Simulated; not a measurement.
# A thicker film of CaF2 (110) from five thinner ones

In a field along its normal an insulating film takes a dipole p. Written as a length, p/(ε₀AE), it should grow by 1 − 1/ε for each ångström added.

Set-up. Plane waves with PAW datasets (the program's set soft_2), PBEsol; fluorite films relaxed at a bulk in-plane lattice constant near the measured one, then held in weak fields of both signs with a dipole correction (A is the cell's area, E the outer field).

| run | distance between the outer atoms (Å) | p/(ε₀AE) (Å) |
| --- | --- | --- |
| 4 units | 5.728 | 4.558 |
| 5 units | 7.619 | 5.658 |
| 6 units | 9.529 | 6.733 |
| 7 units | 11.430 | 7.819 |
| 9 units | 15.241 | 9.985 |
| 12 units | 20.959 | ? |

Q: Estimate the withheld value from the rows shown.

A least-squares line through the 5 rows shown has slope 0.5698 and intercept 1.3042; no row lies more than 0.012 Å off it. That slope means ε = 1/(1 − 0.5698) = 2.32. At 20.959 it gives 0.5698 × 20.959 + 1.3042 = 13.247 Å, beyond the rows fitted. Rounding and scatter of the rows alone allow about ±0.029 Å there.

The run itself gives 13.237 Å: a miss of −0.010 Å, or 0.1 % of the value. The length is met to within 1 %, though ε is more sensitive than the length: the two thickest films give ε = 2.32.

**Limits.** This is the electronic response alone. A unit is one step of the cut along the normal (a plane, a pair of planes or a cell), and the layers relax along it, away from their bulk spacing where the functional's lattice constant differs from the one held.

Wall times in the study that this comes from, which may hold more runs than are used here (PBEsol, CaF2, k-mesh 8×6×1, cutoff 420 eV), all on 16 threads of Arm Neoverse V1, shared host:

| run | atoms | runs | wall time |
| --- | --- | --- | --- |
| relaxation of atoms | 12 | 3 | 18 to 25 s each |
| SCF | 12 | 3 | 6.2 to 8.5 s each |
| relaxation of atoms | 15 | 1 | 38 s |
| SCF | 15 | 3 | 11 to 12 s each |
| relaxation of atoms | 18 | 3 | 31 to 57 s each |
| SCF | 18 | 3 | 15 to 16 s each |
| relaxation of atoms | 21 | 1 | 62 s |
| SCF | 21 | 3 | 18 to 20 s each |
| relaxation of atoms | 27 | 3 | 76 s to 1.7 min each |
| SCF | 27 | 3 | 29 to 32 s each |
| relaxation of atoms | 36 | 1 | 3.2 min |
| SCF and DOS | 36 | 1 | 54 s |
| SCF | 36 | 2 | 60 s each |
